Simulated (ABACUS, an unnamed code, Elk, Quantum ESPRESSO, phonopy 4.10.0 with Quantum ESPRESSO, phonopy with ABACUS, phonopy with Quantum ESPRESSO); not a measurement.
## Li3Ta (Pm-3m): zone-centre modes from displaced atoms

Aim: the zone-centre modes of Li3Ta (Pm-3m) from the forces on displaced atoms, in more than one program.

Calculated with Quantum ESPRESSO 7.5; DFT PBEsol, scalar-relativistic, plane waves, PseudoDojo norm-conserving pseudopotentials (first level).

The structure was built from a prototype and need not be the compound's stable phase.

### Step 1. Set-up

It takes space group Pm-3m (No. 221, cubic). Conventional cell: a = 4.268 Å, b = 4.268 Å, c = 4.268 Å, α = 90.00°, β = 90.00°, γ = 90.00°. Ta has 12 Li at 3.02 Å nearest. Nearest to Li lie 4 Ta at 3.02 Å and 8 Li at 3.02 Å. Farther neighbours are not listed.

### Step 2. A first look

A cheap run with smearing and empty bands tells whether the crystal has a gap, which sets the smearing width and the k meshes later on.

This step: DFT PBEsol, scalar-relativistic, plane waves, PAW; PAW set soft_1 (unnamed code).

Contents of input.yaml:

```yaml
crystal:
  lattice:
    - [4.26827197, 0.0, 0.0]
    - [0.0, 4.26827197, 0.0]
    - [0.0, 0.0, 4.26827197]
  atoms:
    - { symbol: Ta, position: [0.0, 0.0, 0.0] }
    - { symbol: Li, position: [0.0, 0.5, 0.5] }
    - { symbol: Li, position: [0.5, 0.0, 0.5] }
    - { symbol: Li, position: [0.5, 0.5, 0.0] }
kpoints:
  mp_grid: { grid: [4, 4, 4] }
hamiltonian:
  xc: pbesol
  pseudopotentials: { kind: paw, paw: { folder: soft_1 }, xc_functional: pbe }
scf:
  occupations: { method: gaussian, width: 0.1 }
output:
  forces: true
  stress: true
  eigenvalues: true
```

Started as:

```console
dft run input.yaml --threads 2 --pin off --max-ram 5120MiB --backend cpu --events-out ev --progress --plain --runs-dir out
```

Numbers of over 12 decimals in the logs are rounded to 6 here.

The log of the run:

```text
Engine: dft, x86_64-unknown-linux-gnu
Pseudopotentials: kind: paw
Pseudopotential: Ta, paw, valence charge 13, recommended cutoff 420 eV (normal), soft_1/Ta.paw
Pseudopotential: Li, paw, valence charge 3, recommended cutoff 420 eV (normal), soft_1/Li.paw
Functional definition: PBEsol
  exchange = pbesol_x
  correlation = pbesol_c
Crystal: 4 atoms, lattice volume = 77.760 Å³
Basis set: ecut = 420 eV, 1503 PW (Γ), exchange–correlation on 60×60×60 points (8 copies of the dense FFT grid, shifted against one another)
Bands: 15, of which v1, the nominal top of the filled ones, is band 11 counted from 1 (10 counted from 0)
Symmetry: 48 space group operations
Space group: Pm-3m (ITA 221), of the structure as read, at distance tolerance 4.3e-5 Å
k-points: 10 of 64
Non-local potential: Ta, projectors of the file, l = 0: 3, l = 1: 2, l = 2: 2, l = 3: 1
Non-local potential: Li, projectors of the file, l = 0: 3, l = 1: 2, l = 2: 1
[...]
E_smearing   = -0.021730  (= −TS)
  E_closure    = 0.000000  (closes the sum)
  Σ components = -10412.505525   (vs F -10412.505525, Δ=0.00e0)
--- Forces (eV/Å), atoms counted from 1 ---
  atom   1  Ta    -0.00000000     0.00000000    -0.00000000
  atom   2  Li     0.00000000    -0.00000000     0.00000000
  atom   3  Li     0.00000000    -0.00000000    -0.00000000
  atom   4  Li     0.00000000     0.00000000     0.00000000
  max |Σ_I F_I| component: 1.19e-29 eV/Å
--- Stress (GPa, compression-positive) ---
       -5.837702      -0.000000      -0.000000
        0.000000      -5.837702       0.000000
        0.000000       0.000000      -5.837702
  P = ⅓ Tr σ = -5.8377 GPa (-58.377 kbar)
--- Band table (eV; the first three rows and the last of 10) ---
  k-point 0: bands = [... 7 lower, 0.0184, 4.1151, 4.1151, 5.6602, 5.6602, 5.6602, 6.7135, 6.7135]
  k-point 1: bands = [... 7 lower, 0.4396, 3.8418, 4.0683, 4.9418, 4.9418, 5.7013, 5.8957, 7.8394]
  k-point 2: bands = [... 7 lower, 1.0931, 2.9943, 4.0224, 4.5509, 4.5509, 5.7432, 6.0871, 9.0032]
  k-point 9: bands = [... 7 lower, 4.0922, 4.0922, 4.0922, 5.0005, 5.0005, 5.0005, 5.1920, 5.4253]
[key lines of the parts left out:]
SCF converged after 8 iterations
Free energy (F): -10412.505525 eV
Fermi energy:    4.647692 eV
```

The job ended after 2.1 s (2 threads of AMD EPYC 7R43, shared host; peak memory 0.33 GiB; 2.6 s of CPU time).

Worked out from the results:

| Item | Value |
| --- | --- |
| pressure | -5.838 GPa |
| volume per atom | 19.44 Å³ |
| gap on the k-mesh | 0 eV |

No gap opens on this mesh, so smearing is kept; the start stands at -5.8 GPa.

### Step 3. Relaxing the cell, Quantum ESPRESSO PBEsol

A level has its own equilibrium cell, which is sought here; levels that aren't relaxed below take the first one's cell. Plane waves with PseudoDojo NC potentials: the basis doesn't move with the atoms and converges with the cutoff.

This step: DFT PBEsol, scalar-relativistic, plane waves, PseudoDojo norm-conserving pseudopotentials (Quantum ESPRESSO 7.5).

Contents of relax.py:

```python
import os
import numpy as np
from ase.io import read, write
from ase.calculators.espresso import Espresso, EspressoProfile
from ase.constraints import FixSymmetry
from ase.optimize import BFGS
from ase.filters import FrechetCellFilter

def calculator(label):
    return Espresso(profile=EspressoProfile(command='mpirun -n 2 pw.x -nk 2', pseudo_dir=os.path.abspath('pseudo')), directory=label,
                    pseudopotentials={'Ta': 'Ta.upf', 'Li': 'Li.upf'}, kpts=(10, 10, 10),
                    input_data=dict(ecutwfc=77.0, ecutrho=308.0, occupations='smearing', smearing='fd', degauss=0.00735, conv_thr=1e-10,
                                    mixing_beta=0.7, electron_maxstep=200, tprnfor=True, tstress=True))

atoms = read('POSCAR')
atoms.set_constraint(FixSymmetry(atoms, symprec=1e-3))
atoms.calc = calculator('relax')
opt = BFGS(FrechetCellFilter(atoms), trajectory='relax.traj')
if not opt.run(fmax=0.002, steps=80):
    raise RuntimeError('relaxation not converged')
print('cell', atoms.cell.cellpar().round(4), 'volume per atom', round(atoms.get_volume() / len(atoms), 4))
```

Contents of POSCAR:

```
Ta Li
 1.0000000000000000
     4.2682719699999998    0.0000000000000000    0.0000000000000000
     0.0000000000000000    4.2682719699999998    0.0000000000000000
     0.0000000000000000    0.0000000000000000    4.2682719699999998
 Ta  Li 
   1   3
Direct
  0.0000000000000000  0.0000000000000000  0.0000000000000000
  0.0000000000000000  0.5000000000000000  0.5000000000000000
  0.5000000000000000  0.0000000000000000  0.5000000000000000
  0.5000000000000000  0.5000000000000000  0.0000000000000000
```

Started as:

```console
python relax.py
```

The log of the run:

```text
[clock times left out]
Step          Energy          fmax
BFGS:    0    -2351.158038        0.657896
BFGS:    1    -2351.176269        0.636632
BFGS:    2    -2351.406860        0.107531
BFGS:    3    -2351.412202        0.019399
BFGS:    4    -2351.412393        0.000520
cell [ 4.0159  4.0159  4.0159 90.     90.     90.    ] volume per atom 16.191
```

Step by step:

```csv
step,energy less that of the first step (eV),volume (Å³)
1,0.0000,77.76
2,-0.0182,77.21
3,-0.2488,66.46
4,-0.2542,64.46
5,-0.2544,64.76
```

```csv
"conventional cell, symmetrised",before,after,change
a (Å),4.268,4.016,-5.9 %
b (Å),4.268,4.016,-5.9 %
c (Å),4.268,4.016,-5.9 %
volume (Å³/atom),19.44,16.19,-16.7 %
```

Final coordinates:

```cif
data_structure
_symmetry_space_group_name_H-M 'P 1'
_symmetry_Int_Tables_number 1
_cell_length_a 4.0159
_cell_length_b 4.0159
_cell_length_c 4.0159
_cell_angle_alpha 90.000
_cell_angle_beta 90.000
_cell_angle_gamma 90.000
_cell_volume 64.76
loop_
_atom_site_label
_atom_site_type_symbol
_atom_site_fract_x
_atom_site_fract_y
_atom_site_fract_z
_atom_site_occupancy
Ta1 Ta 0.00000 0.00000 0.00000 1
Li2 Li 0.00000 0.50000 0.50000 1
Li3 Li 0.50000 0.00000 0.50000 1
Li4 Li 0.50000 0.50000 0.00000 1
```

Worked out from the results:

* volume per atom: 16.19 Å³

The cutoff is raised for this step, since the stress converges more slowly than the forces and a low one would shrink the cell.

### Step 4. Displaced cells, Quantum ESPRESSO PBEsol (own cell)

At the zone centre all cells move alike, so single atoms of the unit cell are moved, by 0.01 Å along the few directions that symmetry leaves unlike.

Contents of forces.py:

```python
import os
import numpy as np
from ase.io import read, write
from ase.calculators.espresso import Espresso, EspressoProfile
from glob import glob

def calculator(label):
    return Espresso(profile=EspressoProfile(command='mpirun -n 2 pw.x -nk 2', pseudo_dir=os.path.abspath('pseudo')), directory=label,
                    pseudopotentials={'Ta': 'Ta.upf', 'Li': 'Li.upf'}, kpts=(10, 10, 10),
                    input_data=dict(ecutwfc=66.0, ecutrho=264.0, occupations='smearing', smearing='fd', degauss=0.00735, conv_thr=1e-10,
                                    mixing_beta=0.7, electron_maxstep=200, tprnfor=True, tstress=False))

forces = []
for name in sorted(glob('POSCAR-*')):
    atoms = read(name, format='vasp')
    atoms.calc = calculator(name.replace('POSCAR', 'disp'))
    forces.append(atoms.get_forces())
    print(name, 'energy', round(atoms.get_potential_energy(), 6), 'eV  largest force', round(float(abs(forces[-1]).max()), 5), 'eV/A', flush=True)
np.save('forces.npy', np.array(forces))
```

Contents of POSCAR:

```
Ta Li
 1.0000000000000000
     4.0158567999999981    0.0000000000000000    0.0000000000000000
     0.0000000000000000    4.0158567999999981    0.0000000000000000
     0.0000000000000000    0.0000000000000000    4.0158567999999981
 Ta  Li 
   1   3
Direct
  0.0000000000000000  0.0000000000000000  0.0000000000000000
  0.0000000000000000  0.5000000000000000  0.5000000000000000
  0.5000000000000000  0.0000000000000000  0.5000000000000000
  0.5000000000000000  0.5000000000000000  0.0000000000000000
```

Contents of displace.py:

```python
import phonopy
from phonopy.interface.calculator import read_crystal_structure, write_supercells_with_displacements

cell, info = read_crystal_structure('POSCAR', interface_mode='vasp')
ph = phonopy.Phonopy(cell, supercell_matrix=[1, 1, 1], primitive_matrix='P')
ph.generate_displacements(distance=0.01)
write_supercells_with_displacements('vasp', ph.supercell, ph.supercells_with_displacements)
ph.save('phonopy_disp.yaml')
print(len(ph.supercells_with_displacements), 'displaced supercells of', len(ph.supercell), 'atoms')
```

Started as:

```console
python displace.py
python forces.py
```

The log of the run:

```text
POSCAR-001 energy -2351.402139 eV  largest force 0.05142 eV/A
POSCAR-002 energy -2351.402268 eV  largest force 0.02767 eV/A
```

The largest force components lie between 0.028 and 0.051 eV/Å.

### Step 5. Force constants by phonopy, Quantum ESPRESSO PBEsol (own cell)

Forces over shifts give the constants, symmetry fills in the rest, and the drift of the forces is removed so that the acoustic modes vanish at Γ.

Contents of phonons.py:

```python
import numpy as np
import phonopy

ph = phonopy.load('phonopy_disp.yaml', produce_fc=False, is_nac=False)
f = np.load('forces.npy')
ph.forces = f - f.mean(axis=1, keepdims=True)
ph.produce_force_constants()
ph.symmetrize_force_constants()
ph.run_qpoints([[0, 0, 0]])
print('THz', np.round(ph.qpoints.frequencies[0], 3))
ph.set_irreps([0, 0, 0], degeneracy_tolerance=0.05)
ph.show_irreps()
```

Started as:

```console
python phonons.py
```

The log of the run:

```text
THz [-0.    -0.     0.     4.99   4.99   4.99  11.823 11.823 11.823 12.671
 12.671 12.671]

-------------------------------
  Irreducible representations
-------------------------------
q-point: [0. 0. 0.]
Point group: m-3m
Point group at q-point: m-3m

Original rotation matrices:

     1         2         3         4         5         6
 --------  --------  --------  --------  --------  --------
  1  0  0  -1  0  0   0 -1  0   0  1  0  -1  0  0   1  0  0
  0  1  0   0 -1  0   1  0  0  -1  0  0   0 -1  0   0  1  0
  0  0  1   0  0 -1   0  0  1   0  0 -1   0  0  1   0  0 -1

     7         8         9        10        11        12
 --------  --------  --------  --------  --------  --------
  0  1  0   0 -1  0   1  0  0  -1  0  0   0 -1  0   0  1  0
 -1  0  0   1  0  0   0 -1  0   0  1  0  -1  0  0   1  0  0
  0  0  1   0  0 -1   0  0 -1   0  0  1   0  0 -1   0  0  1

    13        14        15        16        17        18
 --------  --------  --------  --------  --------  --------
 -1  0  0   1  0  0   0  1  0   0 -1  0   0  0  1   0  0 -1
  0  1  0   0 -1  0   1  0  0  -1  0  0   1  0  0  -1  0  0
  0  0 -1   0  0  1   0  0 -1   0  0  1   0  1  0   0 -1  0

    19        20        21        22        23        24
 --------  --------  --------  --------  --------  --------
  0  0  1   0  0 -1   0  0  1   0  0 -1   0  0  1   0  0 -1
  0 -1  0   0  1  0  -1  0  0   1  0  0   0  1  0   0 -1  0
  1  0  0  -1  0  0   0 -1  0   0  1  0  -1  0  0   1  0  0

    25        26        27        28        29        30
 --------  --------  --------  --------  --------  --------
  0  0 -1   0  0  1   0  0 -1   0  0  1   0  0 -1   0  0  1
  1  0  0  -1  0  0   0 -1  0   0  1  0  -1  0  0   1  0  0
  0 -1  0   0  1  0  -1  0  0   1  0  0   0  1  0   0 -1  0

    31        32        33        34        35        36
 --------  --------  --------  --------  --------  --------
  0  0 -1   0  0  1   0  1  0   0 -1  0   1  0  0  -1  0  0
[...]
37        38        39        40        41        42
 --------  --------  --------  --------  --------  --------
[...]
43        44        45        46        47        48
 --------  --------  --------  --------  --------  --------
[...]
Transformation matrix:

 1.000  0.000  0.000
 0.000  1.000  0.000
 0.000  0.000  1.000

Rotation matrices after transformation matrix:

     E         i        C4        S4       C4^2       sgh
 --------  --------  --------  --------  --------  --------
[...]
C4        S4       C4^2       sgh       C2        sgd
 --------  --------  --------  --------  --------  --------
[...]
C4^2       sgh       C2        sgd       C3        S6
 --------  --------  --------  --------  --------  --------
[...]
C2        sgd       C3        S6        C4        S4
 --------  --------  --------  --------  --------  --------
[...]
C3        S6        C2        sgd       C3        S6
 --------  --------  --------  --------  --------  --------
[...]
C4        S4        C3        S6        C4        S4
 --------  --------  --------  --------  --------  --------
[...]
0  1  0   0 -1  0   0  0  1   0  0 -1   0  0  1   0  0 -1
  1  0  0  -1  0  0   1  0  0  -1  0  0   0 -1  0   0  1  0

    C3        S6        C2        sgd       C3        S6
 --------  --------  --------  --------  --------  --------
  0 -1  0   0  1  0  -1  0  0   1  0  0   0 -1  0   0  1  0
  0  0  1   0  0 -1   0  0  1   0  0 -1   0  0 -1   0  0  1
 -1  0  0   1  0  0   0  1  0   0 -1  0   1  0  0  -1  0  0

    C2        sgd       C3        S6        C4        S4
 --------  --------  --------  --------  --------  --------
 -1  0  0   1  0  0   0  1  0   0 -1  0   1  0  0  -1  0  0
  0  0 -1   0  0  1   0  0 -1   0  0  1   0  0 -1   0  0  1
  0 -1  0   0  1  0  -1  0  0   1  0  0   0  1  0   0 -1  0

Character table:

  1 (  -0.000): T1u
    ( 3,   0.0) ( 3, 180.0) ( 1,   0.0) ( 1, 180.0) ( 1, 180.0) ( 1,   0.0)
    ( 1,   0.0) ( 1, 180.0) ( 1, 180.0) ( 1,   0.0) ( 1, 180.0) ( 1,   0.0)
    ( 1, 180.0) ( 1,   0.0) ( 1, 180.0) ( 1,   0.0) ( 0,   0.0) ( 0,   0.0)
    ( 1, 180.0) ( 1,   0.0) ( 0,   0.0) ( 0,   0.0) ( 1,   0.0) ( 1, 180.0)
    ( 0,   0.0) ( 0,   0.0) ( 1, 180.0) ( 1,   0.0) ( 0,   0.0) ( 0,   0.0)
    ( 1,   0.0) ( 1, 180.0) ( 0,   0.0) ( 0,   0.0) ( 1,   0.0) ( 1, 180.0)
    ( 0,   0.0) ( 0,   0.0) ( 1, 180.0) ( 1,   0.0) ( 0,   0.0) ( 0,   0.0)
    ( 1, 180.0) ( 1,   0.0) ( 0,   0.0) ( 0,   0.0) ( 1,   0.0) ( 1, 180.0)

  4 (   4.990): T1u
    ( 3,   0.0) ( 3, 180.0) ( 1,   0.0) ( 1, 180.0) ( 1, 180.0) ( 1,   0.0)
    ( 1,   0.0) ( 1, 180.0) ( 1, 180.0) ( 1,   0.0) ( 1, 180.0) ( 1,   0.0)
    ( 1, 180.0) ( 1,   0.0) ( 1, 180.0) ( 1,   0.0) ( 0,   0.0) ( 0,   0.0)
    ( 1, 180.0) ( 1,   0.0) ( 0,   0.0) ( 0,   0.0) ( 1,   0.0) ( 1, 180.0)
    ( 0,   0.0) ( 0,   0.0) ( 1, 180.0) ( 1,   0.0) ( 0,   0.0) ( 0,   0.0)
    ( 1,   0.0) ( 1, 180.0) ( 0,   0.0) ( 0,   0.0) ( 1,   0.0) ( 1, 180.0)
    ( 0,   0.0) ( 0,   0.0) ( 1, 180.0) ( 1,   0.0) ( 0,   0.0) ( 0,   0.0)
    ( 1, 180.0) ( 1,   0.0) ( 0,   0.0) ( 0,   0.0) ( 1,   0.0) ( 1, 180.0)

  7 (  11.823): T2u
[...]
10 (  12.671): T1u
    ( 3,   0.0) ( 3, 180.0) ( 1,   0.0) ( 1, 180.0) ( 1, 180.0) ( 1,   0.0)
    ( 1,   0.0) ( 1, 180.0) ( 1, 180.0) ( 1,   0.0) ( 1, 180.0) ( 1,   0.0)
    ( 1, 180.0) ( 1,   0.0) ( 1, 180.0) ( 1,   0.0) ( 0,   0.0) ( 0,   0.0)
    ( 1, 180.0) ( 1,   0.0) ( 0,   0.0) ( 0,   0.0) ( 1,   0.0) ( 1, 180.0)
    ( 0,   0.0) ( 0,   0.0) ( 1, 180.0) ( 1,   0.0) ( 0,   0.0) ( 0,   0.0)
    ( 1,   0.0) ( 1, 180.0) ( 0,   0.0) ( 0,   0.0) ( 1,   0.0) ( 1, 180.0)
    ( 0,   0.0) ( 0,   0.0) ( 1, 180.0) ( 1,   0.0) ( 0,   0.0) ( 0,   0.0)
    ( 1, 180.0) ( 1,   0.0) ( 0,   0.0) ( 0,   0.0) ( 1,   0.0) ( 1, 180.0)
```

Numbers from this step:

```yaml
highest_optical_zone_centre_mode_no_lo_to_term: 422.7 cm⁻¹
lowest_optical_zone_centre_mode: 166.5 cm⁻¹
```

No LO-TO term; unit eigenvectors of the mass-weighted matrix. The modes at Γ (shares of kinetic energy by element, %):

```csv
mode,frequency (cm⁻¹),symmetry,Ta %,Li %
1,0.0,T1u,90,10
2,0.0,T1u,90,10
3,0.0,T1u,90,10
4,166.5,T1u,7,93
5,166.5,T1u,7,93
6,166.5,T1u,7,93
7,394.4,T2u,0,100
8,394.4,T2u,0,100
9,394.4,T2u,0,100
10,422.7,T1u,3,97
11,422.7,T1u,3,97
12,422.7,T1u,3,97
```

Displacements in mode 5 (166.5 cm⁻¹), the largest set to 1:
```
Ta1  0.00 -0.06 -0.02
Li2  0.01  0.25  0.10
Li3  0.00  1.00  0.10
Li4  0.00  0.25  0.40
```

Displacements in mode 10 (422.7 cm⁻¹), the largest set to 1:
```
Ta1  0.00 -0.05  0.00
Li2  0.00  1.00  0.01
Li3  0.00 -0.58  0.01
Li4  0.00  1.00  0.00
```

The lowest optical mode at Γ lies at 166 cm⁻¹.

### Step 6. Relaxing the cell, ABACUS PBEsol

A level has its own equilibrium cell, which is sought here; levels that aren't relaxed below take the first one's cell. Plane waves with PseudoDojo NC potentials: the basis doesn't move with the atoms and converges with the cutoff.

This step: DFT PBEsol, scalar-relativistic, plane waves, PseudoDojo norm-conserving pseudopotentials (ABACUS 3.10.1).

Contents of relax.py:

```python
import os
import numpy as np
from ase.io import read, write
import re
import subprocess
from ase.calculators.calculator import Calculator, all_changes
from ase.data import atomic_masses, atomic_numbers
from ase.units import Bohr, GPa
from ase.constraints import FixSymmetry
from ase.optimize import BFGS
from ase.filters import FrechetCellFilter

INPUT = """INPUT_PARAMETERS
calculation scf
basis_type pw
dft_functional pbesol
ecutwfc 77.0
pseudo_dir ../pseudo
smearing_method fd
smearing_sigma 0.00735
scf_thr 1e-10
scf_nmax 200
mixing_type broyden
mixing_beta 0.5
symmetry 1
cal_force 1
cal_stress 1
"""
KPT = "K_POINTS\n0\nGamma\n10 10 10 0 0 0\n"


class Abacus(Calculator):
    implemented_properties = ['energy', 'free_energy', 'forces', 'stress']

    def calculate(self, atoms=None, properties=None, system_changes=all_changes):
        super().calculate(atoms, properties, system_changes)
        a, d = self.atoms, self.directory
        elements = list(dict.fromkeys(a.symbols))
        stru = 'ATOMIC_SPECIES\n' + ''.join(f'{e} {atomic_masses[atomic_numbers[e]]:.4f} {e}.upf\n' for e in elements)
        stru += f'\nLATTICE_CONSTANT\n{1 / Bohr:.10f}\n\nLATTICE_VECTORS\n' + ''.join('%.10f %.10f %.10f\n' % tuple(v) for v in a.cell)
        stru += '\nATOMIC_POSITIONS\nDirect\n'
        for e in elements:
            x = a.get_scaled_positions(wrap=False)[a.symbols == e]
            stru += f'\n{e}\n0.0\n{len(x)}\n' + ''.join('%.10f %.10f %.10f 1 1 1\n' % tuple(v) for v in x)
        os.makedirs(d, exist_ok=True)
        for name, text in (('INPUT', INPUT), ('KPT', KPT), ('STRU', stru)):
            open(f'{d}/{name}', 'w').write(text)
        subprocess.run('abacus > abacus.out', shell=True, cwd=d, check=True)
        log = open(f'{d}/OUT.ABACUS/running_scf.log').read()
        if 'convergence has not been achieved' in log:
            raise RuntimeError('SCF not converged')
        rows = lambda head, n, k: np.array([l.split()[-3:] for l in log.split(head)[-1].split('\n') if len(l.split()) == k and re.search(r'\d\.\d', l)][:n], float)
        self.results['energy'] = self.results['free_energy'] = float(re.findall(r'!FINAL_ETOT_IS\s+(\S+)', log)[-1])
        self.results['forces'] = rows('TOTAL-FORCE (eV/Angstrom)', len(a), 4)
        if 'TOTAL-STRESS' in log:
            self.results['stress'] = -rows('TOTAL-STRESS (KBAR)', 3, 3).flat[[0, 4, 8, 5, 2, 1]] * 0.1 * GPa


def calculator(label):
    return Abacus(directory=label)

atoms = read('POSCAR')
atoms.set_constraint(FixSymmetry(atoms, symprec=1e-3))
atoms.calc = calculator('relax')
opt = BFGS(FrechetCellFilter(atoms), trajectory='relax.traj')
if not opt.run(fmax=0.002, steps=80):
    raise RuntimeError('relaxation not converged')
print('cell', atoms.cell.cellpar().round(4), 'volume per atom', round(atoms.get_volume() / len(atoms), 4))
```

POSCAR is that of step 4.

Started as:

```console
OMP_NUM_THREADS=2 python relax.py
```

The log of the run:

```text
Info: Local MPI proc number: 1,OpenMP thread number: 2,Total thread number: 2,Local thread limit: 256
      [clock times left out]
Step          Energy          fmax
BFGS:    0    -2351.410406        0.000435
cell [ 4.0159  4.0159  4.0159 90.     90.     90.    ] volume per atom 16.191
```

Hardly anything moved in the relaxation; the energy changed by under 0.2 meV an atom.

Its volume is that of the first level within 0.05 %. The cutoff is raised for this step, since the stress converges more slowly than the forces and a low one would shrink the cell.

(Part 1 of 2 ends here.)

[Host names and launcher messages were left out of these logs when they were recorded.]

[Logs are printed without paths, hosts, clocks, repeated set-up lines and the standing remarks that a program may print on its own settings, such as how far it seeks lower states.]

[Hosts, paths, dates, database ids (printed as entryN), source tags and the programs' standing remarks are cut or masked in the printed files.]
